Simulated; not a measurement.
# Simulated STM of Ir(110)-(1x2) missing row, part 2 of 3

Aim: Tersoff-Hamann images and vacuum spectra of Ir(110)-(1x2) missing row.

Plane-wave DFT, PBE-D3(BJ), built-in PAW (the session's first sound run).

So far, work function, upper face (eV): step 2 (relaxing the slab) 5.11.

### 3. Band densities for the images

This step: plane-wave DFT, PBE-D3(BJ), built-in PAW; Tersoff-Hamann images.

In the Tersoff-Hamann model the current follows the density of the states between the Fermi level and the bias, at the tip's place. That density is a faint tail, so the mesh is dense, empty bands are added and converged tightly, and narrow windows give the spectrum.

input.yaml reads:

```yaml
crystal:
  lattice:
    - [7.68, 0.0, 0.0]
    - [0.0, 2.7152900398, 0.0]
    - [0.0, 0.0, 22.4305800795]
  atoms:
    - { symbol: Ir, position: [0.0, 0.0, 0.3789469541] }
    - { symbol: Ir, position: [0.5, 0.0, 0.3789469541] }
    - { symbol: Ir, position: [0.25, 0.5, 0.4394734771] }
    - { symbol: Ir, position: [0.75, 0.5, 0.4394734771] }
    - { symbol: Ir, position: [0.0, 0.0, 0.4961805247] }
    - { symbol: Ir, position: [0.5, 0.0, 0.5008447307] }
    - { symbol: Ir, position: [0.2488896091, 0.5, 0.5593620867] }
    - { symbol: Ir, position: [0.7511103909, 0.5, 0.5593620867] }
    - { symbol: Ir, position: [0.0, 0.0, 0.6128283344] }
kpoints:
  mp_grid: { grid: [8, 22, 1] }
hamiltonian:
  xc: pbe
  dispersion: d3bj
scf:
  occupations: { method: fermi_dirac, width: 0.05 }
  convergence: { dr2_threshold: 1.0e-09 }
  n_extra_bands: 20
efield:
  axis: 3
  dipole_correction: true
  ramp_position: 0.97
  ramp_width: 0.06
output:
  band_densities:
    - { e_range: [-0.05, 0] }
    - { e_range: [-0.4, 0] }
    - { e_range: [-1.2, 0] }
    - { e_range: [0, 0.05] }
    - { e_range: [0, 0.4] }
    - { e_range: [0, 1.2] }
    - { e_range: [-2.0, -1.8] }
    - { e_range: [-1.8, -1.6] }
    - { e_range: [-1.6, -1.4] }
    - { e_range: [-1.4, -1.2] }
    - { e_range: [-1.2, -1.0] }
    - { e_range: [-1.0, -0.8] }
    - { e_range: [-0.8, -0.6] }
    - { e_range: [-0.6, -0.4] }
    - { e_range: [-0.4, -0.2] }
    - { e_range: [-0.2, 0.0] }
    - { e_range: [0.0, 0.2] }
    - { e_range: [0.2, 0.4] }
    - { e_range: [0.4, 0.6] }
    - { e_range: [0.6, 0.8] }
    - { e_range: [0.8, 1.0] }
    - { e_range: [1.0, 1.2] }
    - { e_range: [1.2, 1.4] }
    - { e_range: [1.4, 1.6] }
    - { e_range: [1.6, 1.8] }
    - { e_range: [1.8, 2.0] }
  band_residual_tolerance: 0.0001
  dos: { projected: true, e_range: [-5, 4] }
  write_potential: true
  write_density: true
  volumetric_format: npy
```

Command:

```sh
> dft run input.yaml --threads 4 --pin off --max-ram 6144MiB --backend cpu --events-out ev --progress --plain --runs-dir out
```

Numbers of over 12 decimals in the logs are rounded to 6 here.

What it wrote:

```text
[...]
Crystal: 9 atoms, lattice volume = 467.754 Å³
Basis set: ecut = 420 eV, 9199 PW (Γ)
Bands: 97, of which v1, the nominal top of the filled ones, is band 77 counted from 1 (76 counted from 0)
Symmetry: 4 space group operations
[...]
k-points: 60 of 176
[...]
SCF iter   1: F=—  HF=-107414.132500 eV  |F-HF|=—  |Δ(HF+E_count)|=         —  Δρ=9.47e-3  dr2=2.42e0  ethr=1.77e-3  p=-0.029 e·Å  D=-1.11e-2 V/Å  ΔV_dip=0.25 eV  dr2_dipole=5.70e-1  V_vac-E_F(+/−)=4.98/4.73 eV  ⟨swp⟩=8.4  Hψ=26102  notcnv=0  defer=188
[...]
SCF iter  11: F=-107414.087068 eV  HF=-107414.087068 eV  |F-HF|=4.05e-9  |Δ(HF+E_count)|=   6.91e-9  Δρ=3.29e-7  dr2=7.11e-10  ethr=1.00e-12  p=-0.028 e·Å  D=-1.07e-2 V/Å  ΔV_dip=0.24 eV  dr2_dipole=7.53e-12  V_vac-E_F(+/−)=5.10/4.86 eV  ⟨swp⟩=21.0  Hψ=24004  notcnv=0
SCF 1 converged in 11 iterations: F = -107414.087068 eV  dr2 = 7.11e-10
[...]
NSCF: frozen V_eff on 13 k-points
efield: sawtooth ramp at fractional position 0.9700 (kept from the solve that this one continues, or follows in the run), width 0.0600; the density the first Hamiltonian is built on has a dipole p = -0.028 e·Å; the dipole correction subtracts the counter field D = -1.07e-2 V/Å, which shifts the + side's vacuum level by +0.24 eV against the − side's; the planar-averaged density in the ramp window peaks in size at 2.2e-6 e/Å³
[...]
SCF converged after 11 iterations
Free energy (F): -107414.087068 eV
[...]
Internal energy: -107413.976853 eV  (E = F + TS)
E sigma→0 (E₀):  -107414.031961 eV
Entropy (-TS):   -0.110215 eV (-12.246 meV/atom)
Fermi energy:    3.343064 eV
Dipole field:    D = -0.010730 V/Å  (p = -0.027736 e·Å, saw-weighted, corrected)
Work function:   Φ+ = 5.1016 eV   Φ− = 4.8609 eV
[...]
--- Band table (eV; the first three rows and the last of 60) ---
  k-point 0: bands = [... 73 lower, 2.6513, 2.7485, 3.1763, 3.2555, 3.3963, 3.4873, 3.5571, 3.7436, ... 16 higher]
  k-point 1: bands = [... 73 lower, 2.8076, 2.8297, 3.0890, 3.1956, 3.2152, 3.4496, 3.5686, 3.6334, ... 16 higher]
  k-point 2: bands = [... 73 lower, 2.7590, 2.8381, 2.9521, 3.0384, 3.1319, 3.2802, 3.4435, 3.5149, ... 16 higher]
  k-point 59: bands = [... 73 lower, 3.3878, 3.5919, 3.6420, 4.2330, 4.4067, 4.4106, 4.5662, 4.7351, ... 16 higher]
--- Band densities, each state counted as filled ---
  window                                       electrons  max residual (eV)  cut levels
  e_range: [-0.05, 0]                           0.613636             4.4e-6           0
  e_range: [-0.4, 0]                            5.818182             4.4e-6           0
  e_range: [-1.2, 0]                           15.181818             4.4e-6           0
  e_range: [0, 0.05]                            0.522727             8.9e-6           0
  e_range: [0, 0.4]                             5.681818             4.9e-5           0
  e_range: [0, 1.2]                            14.886364             4.9e-5           0
  e_range: [-2, -1.8]                           2.250000             2.6e-6           0
  e_range: [-1.8, -1.6]                         2.727273             2.5e-6           0
  e_range: [-1.6, -1.4]                         1.954545             2.9e-6           0
  e_range: [-1.4, -1.2]                         2.090909             2.8e-6           0
  e_range: [-1.2, -1]                           2.375000             2.7e-6           0
  e_range: [-1, -0.8]                           2.477273             2.3e-6           0
  e_range: [-0.8, -0.6]                         1.988636             2.1e-6           0
  e_range: [-0.6, -0.4]                         2.522727             2.1e-6           0
  e_range: [-0.4, -0.2]                         2.920455             2.5e-6           0
  e_range: [-0.2, 0]                            2.897727             4.4e-6           0
  e_range: [0, 0.2]                             2.772727             4.9e-5           0
  e_range: [0.2, 0.4]                           2.909091             4.9e-5           0
  e_range: [0.4, 0.6]                           2.068182             4.7e-5           0
  e_range: [0.6, 0.8]                           2.409091             2.7e-5           0
  e_range: [0.8, 1]                             2.500000             3.4e-5           0
  e_range: [1, 1.2]                             2.227273             3.4e-5           0
  e_range: [1.2, 1.4]                           1.181818             2.8e-5           0
  e_range: [1.4, 1.6]                           0.704545             2.5e-5           0
  e_range: [1.6, 1.8]                           0.590909             2.7e-5           0
  e_range: [1.8, 2]                             0.590909             2.9e-5           0
```

It took 58 s on 4 threads of Intel Xeon 6975P-C (Granite Rapids), shared host; peak memory 3.1 GiB; 3.7 min of CPU time.

In the SCF lines HF is the Harris–Foulkes energy and dr2 the Hartree energy of the density residual, in eV; the loop may stop once dr2 is under the threshold and the program's other checks hold. Hψ counts applications of the Hamiltonian.

Numbers from this step:

```
energy at zero smearing        : -107414.0320 eV
work function, upper face      : 5.102 eV
work function, lower face      : 4.861 eV
dipole along the normal        : -0.02774 e·Å
decay constant at -0.05 V      : 1.318 Å⁻¹
decay constant at -0.4 V       : 1.250 Å⁻¹
decay constant at -1.2 V       : 1.279 Å⁻¹
decay constant at +0.05 V      : 1.254 Å⁻¹
decay constant at +0.4 V       : 1.158 Å⁻¹
decay constant at +1.2 V       : 1.158 Å⁻¹
step between the vacuum levels : 0.2407 eV
```

Tip height over the top atom over a1 and a2. Constant current at the density 1.578e-06 e/Å^3, sample bias +0.4 V.

Values in Å, 12 rows by 16 columns, each cell a mean:
```
5.31 5.28 5.20 5.06 4.88 4.65 4.37 4.13 4.06 4.22 4.49 4.74 4.96 5.13 5.23 5.30
5.31 5.28 5.20 5.06 4.88 4.65 4.37 4.13 4.06 4.22 4.49 4.74 4.96 5.13 5.23 5.29
5.31 5.28 5.20 5.06 4.88 4.65 4.37 4.13 4.06 4.21 4.49 4.74 4.96 5.13 5.23 5.29
5.31 5.27 5.20 5.06 4.87 4.65 4.37 4.13 4.06 4.21 4.49 4.74 4.95 5.13 5.23 5.29
5.31 5.27 5.20 5.06 4.87 4.65 4.37 4.13 4.06 4.21 4.49 4.74 4.95 5.12 5.23 5.29
5.31 5.27 5.20 5.06 4.87 4.65 4.37 4.13 4.06 4.21 4.49 4.74 4.95 5.12 5.23 5.29
5.31 5.27 5.20 5.06 4.87 4.65 4.37 4.13 4.06 4.21 4.49 4.74 4.95 5.12 5.23 5.29
5.31 5.27 5.20 5.06 4.87 4.65 4.37 4.13 4.06 4.21 4.49 4.74 4.95 5.13 5.23 5.29
5.31 5.27 5.20 5.06 4.88 4.65 4.37 4.13 4.06 4.21 4.49 4.74 4.96 5.13 5.23 5.29
5.31 5.28 5.20 5.06 4.88 4.65 4.37 4.13 4.06 4.21 4.49 4.74 4.96 5.13 5.23 5.29
5.31 5.28 5.20 5.06 4.88 4.65 4.37 4.13 4.06 4.22 4.49 4.74 4.96 5.13 5.23 5.30
5.31 5.28 5.20 5.06 4.88 4.65 4.37 4.13 4.06 4.22 4.49 4.74 4.96 5.13 5.23 5.30
```
Columns: a1 from 0 to 0.963; rows upwards: a2 from 0 to 0.95.

Tip height over the top atom over a1 and a2. Constant current at the density 3.847e-04 e/Å^3, sample bias +1.2 V.

Ten even steps from '0' (1.65 Å) to '9' (3.44 Å):
```
999988764321000012346788999
999988764321000012346788999
999988764321000012346788999
999987764321000012346778999
999987754321000012345778999
999987654321000012345678999
999987654321000012345678999
999887654321000012345678899
999887654321000012345678899
999887654321000012345678899
999887654321000012345678899
999887654321000012345678899
999987654321000012345678999
999987654321000012345678999
999987754321000012345778999
999987764321000012346778999
999988764321000012346788999
999988764321000012346788999
999988764321000012346788999
999988764321000012346788999
```
Columns: a1 from 0 to 0.963; rows upwards: a2 from 0 to 0.95.

Tip height over the top atom over a1 and a2. Constant current at the density 1.601e-08 e/Å^3, sample bias -0.05 V.

Values in Å, 12 rows by 16 columns, each cell a mean:
```
5.15 5.16 5.15 5.12 5.03 4.89 4.68 4.44 4.36 4.53 4.78 4.95 5.07 5.14 5.16 5.16
5.15 5.16 5.15 5.11 5.03 4.89 4.68 4.44 4.36 4.53 4.78 4.95 5.07 5.14 5.16 5.15
5.15 5.15 5.15 5.11 5.03 4.89 4.68 4.44 4.36 4.53 4.78 4.95 5.07 5.13 5.15 5.15
5.15 5.15 5.15 5.11 5.02 4.89 4.68 4.44 4.36 4.53 4.77 4.95 5.07 5.13 5.15 5.15
5.14 5.15 5.14 5.11 5.02 4.89 4.68 4.44 4.36 4.53 4.77 4.95 5.06 5.13 5.15 5.14
5.14 5.15 5.14 5.11 5.02 4.89 4.67 4.44 4.36 4.53 4.77 4.95 5.06 5.13 5.15 5.14
5.14 5.15 5.14 5.11 5.02 4.89 4.68 4.44 4.36 4.53 4.77 4.95 5.06 5.13 5.15 5.14
5.14 5.15 5.14 5.11 5.02 4.89 4.68 4.44 4.36 4.53 4.77 4.95 5.06 5.13 5.15 5.15
5.15 5.15 5.15 5.11 5.03 4.89 4.68 4.44 4.36 4.53 4.78 4.95 5.07 5.13 5.15 5.15
5.15 5.15 5.15 5.11 5.03 4.89 4.68 4.44 4.36 4.53 4.78 4.95 5.07 5.14 5.15 5.15
5.15 5.16 5.15 5.12 5.03 4.89 4.68 4.44 4.36 4.53 4.78 4.95 5.07 5.14 5.16 5.16
5.15 5.16 5.15 5.12 5.03 4.89 4.68 4.44 4.36 4.53 4.78 4.95 5.07 5.14 5.16 5.16
```
Columns: a1 from 0 to 0.963; rows upwards: a2 from 0 to 0.95.

Tip height over the top atom over a1 and a2. Constant current at the density 6.773e-05 e/Å^3, sample bias -0.4 V.

Ten even steps from '0' (1.80 Å) to '9' (3.38 Å):
```
999988765431000013456788999
999988765431000013456788999
999988765431000013456788999
999988765431000013456788999
999988765432100123456788999
999988765432100123456788999
999988765432100123456788999
999987765432100123456778999
999987765432100123456778999
999987765432100123456778999
999987765432100123456778999
999987765432100123456778999
999988765432100123456788999
999988765432100123456788999
999988765432100123456788999
999988765431000013456788999
999988765431000013456788999
999988765431000013456788999
999988765431000013456788999
999988765431000013456788999
```
Columns: a1 from 0 to 0.963; rows upwards: a2 from 0 to 0.95.

Density over a1 and a2. Constant height 5 Å over the top atom, sample bias +1.2 V.

Ten even steps from '0' (0.82 × 1e-6 e/Å³) to '9' (7.85 × 1e-6 e/Å³):
```
999865432100000000123456899
999865432100000000123456899
999865432100000000123456899
999865432100000000123456899
998865432100000000123456889
998765432100000000123456789
998765432100000000123456789
998765432100000000123456789
998765432100000000123456789
998765432100000000123456789
998765432100000000123456789
998765432100000000123456789
998765432100000000123456789
998765432100000000123456789
998865432100000000123456889
999865432100000000123456899
999865432100000000123456899
999865432100000000123456899
999865432100000000123456899
999865432100000000123456899
```
Columns: a1 from 0 to 0.963; rows upwards: a2 from 0 to 0.95.

Table of local density of states 4 A over the top atom by energy, zero at the Fermi level; values in e/(Å³ eV):

```
energy (eV)  mean over the cell  over Ir (atom 9)
      -1.90              3.7e-6            8.6e-6
      -1.70              3.9e-6            9.4e-6
      -1.50              3.2e-6            6.3e-6
      -1.30              3.9e-6            7.7e-6
      -1.10              8.4e-6            1.9e-5
      -0.90              9.9e-6            2.1e-5
      -0.70              1.2e-5            2.9e-5
      -0.50              1.8e-5            4.6e-5
      -0.30              1.9e-5            4.7e-5
      -0.10              9.2e-6            1.9e-5
      -0.03              4.5e-6            7.0e-6
       0.03              7.7e-6            1.3e-5
       0.10              1.7e-5            4.1e-5
       0.30              6.5e-5            1.6e-4
       0.50              3.6e-5            9.0e-5
       0.70              3.3e-5            7.9e-5
       0.90              2.6e-5            6.3e-5
       1.10              1.7e-5            3.8e-5
       1.30              1.5e-5            2.9e-5
       1.50              1.2e-5            2.5e-5
       1.70              1.2e-5            2.1e-5
       1.90              2.0e-5            4.0e-5
```

States from 0 to 0.4 eV. Table of planar mean of the window's density by height over the top atom:

```
height over the top atom (Å)  planar mean of the window's density (e/Å³)
                        1.50                                     0.00404
                        1.75                                     0.00244
                        2.00                                     0.00144
                        2.25                                      8.4e-4
                        2.50                                      4.9e-4
                        2.75                                      2.8e-4
                        3.00                                      1.6e-4
                        3.25                                      9.2e-5
                        3.50                                      5.2e-5
                        3.75                                      2.9e-5
                        4.00                                      1.6e-5
                        4.25                                      9.2e-6
                        4.50                                      5.1e-6
                        4.75                                      2.8e-6
                        5.00                                      1.6e-6
                        5.25                                      8.7e-7
                        5.50                                      4.9e-7
                        5.75                                      2.7e-7
                        6.00                                      1.5e-7
                        6.25                                      8.3e-8
                        6.50                                      4.7e-8
                        6.75                                      2.6e-8
                        7.00                                      1.5e-8
```

Projected DOS per atom over height of the atomic layer and energy from the Fermi level. Layers: Ir2 Ir2 Ir2 Ir2 Ir from below.

Ten even steps from '0' (0.15 states/eV) to '9' (2.01 states/eV), each cell a mean:
```
00000
00000
00000
00000
00000
00010
12222
66655
75657
96676
96487
74366
84476
74356
94349
73458
74588
77787
76676
55545
56445
35344
```
Columns: height of the atomic layer (Å) from 8.5 to 13.7 (not evenly spaced); rows upwards: energy from the Fermi level (eV) from -4.97 to 3.92.

Band density in the ca plane at fractional y = 0.000, with atoms of Ir within 0.2 Å of it.

Values in units of 1e-2 Å⁻³, 11 rows by 16 columns, each cell a mean:
```
0.0 0.0 0.0 0.0 0.1 1.4 1.4 0.2 1.3 0.4 0.8 1.2 0.2 0.0 0.0 0.0
0.0 0.0 0.0 0.0 0.1 0.4 0.2 0.0 0.2 0.1 0.1 0.3 0.1 0.0 0.0 0.0
0.0 0.0 0.0 0.0 0.0 0.1 0.1 0.1 0.0 0.1 0.1 0.1 0.0 0.0 0.0 0.0
0.0 0.0 0.0 0.0 0.1 0.4 0.1 0.1 0.2 0.1 0.0 0.0 0.0 0.0 0.0 0.0
0.0 0.0 0.0 0.0 0.4 2.4 2.2 0.2 1.8 0.6 0.0 0.0 0.0 0.0 0.0 0.0
0.0 0.0 0.0 0.0 0.5 2.9 3.3 0.5 2.3 1.6 0.1 0.0 0.0 0.0 0.0 0.0
0.0 0.0 0.0 0.0 0.3 1.7 1.3 0.1 1.4 0.4 0.0 0.0 0.0 0.0 0.0 0.0
0.0 0.0 0.0 0.0 0.1 0.2 0.1 0.1 0.1 0.1 0.0 0.0 0.0 0.0 0.0 0.0
0.0 0.0 0.0 0.0 0.0 0.1 0.1 0.1 0.0 0.1 0.1 0.1 0.0 0.0 0.0 0.0
0.0 0.0 0.0 0.0 0.1 0.7 0.5 0.1 0.5 0.1 0.2 0.6 0.1 0.0 0.0 0.0
0.0 0.0 0.0 0.0 0.1 1.3 1.4 0.2 1.3 0.4 0.8 1.2 0.2 0.0 0.0 0.0
```
Columns run along c (16.0 Å, from fractional 0.12 to 0.84 of the cell), rows up along a (7.7 Å). Atoms in or near the plane, at fractional coordinates: Ir at (0.38, 0.00), Ir at (0.38, 0.50), Ir at (0.50, 0.00), Ir at (0.50, 0.50), Ir at (0.61, 0.00).

Band density in the ca plane at fractional y = 0.000, with atoms of Ir within 0.2 Å of it.

Ten steps, logarithmic in the rise over the least value, from '0' (0.00 Å⁻³) to '9' (0.32 Å⁻³), each cell a mean:
```
00000000000125899973257875226998864210000000
00000000000135888973146775215788753210000000
00000000000124665541124553212456643100000000
00000000000123443212222222221234432100000000
00000000000012222123321112332222221000000000
00000000000012222123321112333222110000000000
00000000000123343212222222222221100000000000
00000000000134666541124663211111000000000000
00000000001236888973136885431110000000000000
00000000001246899984268887642100000000000000
00000000001246899984378888742100000000000000
00000000001246899974256886532100000000000000
00000000000135787752125774221111000000000000
00000000000123454321123442122221100000000000
00000000000112332112221112222222110000000000
00000000000012221123321012333222211000000000
00000000000012332122222112322223321000000000
00000000000124554321123433211345542100000000
00000000000135787752135764214677753100000000
00000000000135899973157875226898864210000000
00000000000124689963257775326898764210000000
```
Columns run along c (16.0 Å, from fractional 0.12 to 0.84 of the cell), rows up along a (7.7 Å). Atoms in or near the plane, at fractional coordinates: Ir at (0.38, 0.00), Ir at (0.38, 0.50), Ir at (0.50, 0.00), Ir at (0.50, 0.50), Ir at (0.61, 0.00).

Band density in the ca plane at fractional y = 0.000, with atoms of Ir within 0.2 Å of it.

Ten steps, logarithmic in the rise over the least value, from '0' (0.00 Å⁻³) to '9' (0.74 Å⁻³), each cell a mean:
```
00000000000236899984257876347998874210000000
00000000000135898973147775225788764210000000
00000000000124666641135553212466543100000000
00000000000123443322233222322234432100000000
00000000000012222123332113333223221000000000
00000000000012222123332113333332110000000000
00000000000113344322233332223322100000000000
00000000000124677641134653222221100000000000
00000000001235799973146886432111000000000000
00000000001246899985257887642110000000000000
00000000001246899985368887642100000000000000
00000000001246899984246886532110000000000000
00000000000135788752135774322211000000000000
00000000000123455421233443222221100000000000
00000000000012332222332222333322110000000000
00000000000012221123332113333322211000000000
00000000000112332222332213332233321100000000
00000000000123555431234433222345432100000000
00000000000135788762146764214677653210000000
00000000000236899984257886336898864210000000
00000000001236899984357875347998875310000000
```
Columns run along c (16.0 Å, from fractional 0.12 to 0.84 of the cell), rows up along a (7.7 Å). Atoms in or near the plane, at fractional coordinates: Ir at (0.38, 0.00), Ir at (0.38, 0.50), Ir at (0.50, 0.00), Ir at (0.50, 0.50), Ir at (0.61, 0.00).

By hand: a state at energy E under a flat barrier decays with κ = 0.512 √(barrier in eV) Å⁻¹. For the window at +0.05 V the mean barrier is 5.10 − (+0.03) = 5.08 eV, so κ = 1.15 Å⁻¹ for states at the zone centre; the fit gives 1.25 Å⁻¹. It is larger, as for states with momentum along the surface, which decay faster.

Over the biases and setpoints the corrugation runs from 0.80 to 1.8 Å.

(Continued in part 3 of 3.)

[Logs are printed without paths, hosts, clocks, repeated set-up lines and the standing remarks that a program may print on its own settings, such as how far it seeks lower states.]

[Hosts, paths, dates, database ids (printed as entryN), source tags and the programs' standing remarks are cut or masked in the printed files.]
